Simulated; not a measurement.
## BeHg (built on the sites of a database entry of SrHg), mode at q = (0, -0.5, -0.5) of 76.6i cm⁻¹, pattern of space group no. 65: energy from the parent against largest atomic shift, fitted and tested on a withheld row

System: BeHg (built on the sites of a database entry of SrHg), mode at q = (0, -0.5, -0.5) of 76.6i cm⁻¹, pattern of space group no. 65, 2 Be and 2 Hg in the cell. Cell as run: a = 3.080, b = 4.356, c = 4.356 Å, angles 90.0, 90.0, 90.0°, 4 atoms. From the study “What BeHg (built on the sites of a database entry of SrHg) distorts into”.

Method: DFT PBEsol, scalar-relativistic, plane waves, PseudoDojo norm-conserving pseudopotentials. Settings shared by all rows: cutoff 1197.3 eV, Methfessel-Paxton occupations, smearing width 0.15 eV. Each path keeps the symmetry of its pattern, so a lower phase may lie along a pattern not tried. Spin-orbit coupling is left out, which can matter for the heavy elements here. The starting cell was built on a prototype and not taken from a measurement, so the phase need not exist.

The table, with one value held back:

```csv
largest atomic shift (Å),energy from the parent (meV/atom)
0,0.00
0.04,-0.35
0.08,-1.43
0.14,?
0.22,-9.77
0.32,-12.88
0.45,5.76
```

Q: Fit the rows given and predict the energy from the parent at largest atomic shift = 0.14 Å.

**Law.** Measured from the parent, where it is zero, the energy is expanded in even powers of the amplitude, as for a mode whose two signs are alike. In symbols, E = c2 u² + c4 u⁴ + c6 u⁶, with energy from the parent in meV/atom.

**Fit.** Least squares on 5 rows gives c2 = -262.127, c4 = 1221.68 and c6 = 1053.23.

```csv
largest atomic shift (Å),computed,fit,computed − fit
0.04,-0.35,-0.416,0.066
0.08,-1.43,-1.627,0.197
0.22,-9.77,-9.706,-0.064
0.32,-12.88,-12.901,0.021
0.45,5.76,5.762,-0.002
```

The quadratic term is negative, so the parent is unstable along this mode; the fit's minimum lies at u = 0.309 Å, 13 meV/atom down.

**Prediction.** At largest atomic shift = 0.14 Å the law predicts -4.660 meV/atom. The computed value is -4.45 meV/atom, 0.210 above the prediction (4.5 % of it). The row lies between fitted rows, so this is an interpolation. The miss is 2.2 times the rms residual of the fit, 0.098.

Measured cost of this study's runs, whether or not they are used above (PBEsol, BeHg, cutoff 1197.3 eV), all on 4 threads of Arm Neoverse V2, shared host:

| run | atoms | k-mesh | q-mesh | runs | wall time |
| --- | --- | --- | --- | --- | --- |
| SCF | 2 | 6×6×6 | – | 1 | 0.59 s |
| cell relaxation | 2 | 6×6×6 | – | 1 | 3.8 s |
| cell relaxation | 2 | 12×12×12 | – | 2 | 8.9 to 12 s each |
| DFPT phonons | 2 | 12×12×12 | – | 1 | 23 s |
| DFPT phonons | 2 | 12×12×12 | 4×4×4 | 3 | 8.1 to 8.3 min each |
| SCF | 2 | 12×12×12 | – | 2 | 2 to 2.1 s each |
| SCF | 4 | 12×8×8 | – | 14 | 8.2 to 15 s each |
| cell relaxation | 4 | 12×8×8 | – | 1 | 3.5 min |
| cell relaxation | 4 | 10×12×8 | – | 1 | 2.1 min |
| DFPT phonons | 4 | 10×12×8 | – | 1 | 4 min |

[Logs are printed without paths, hosts, clocks, repeated set-up lines and the standing remarks that a program may print on its own settings, such as how far it seeks lower states.]

[Hosts, paths, dates, database ids (printed as entryN), source tags and the programs' standing remarks are cut or masked in the printed files.]
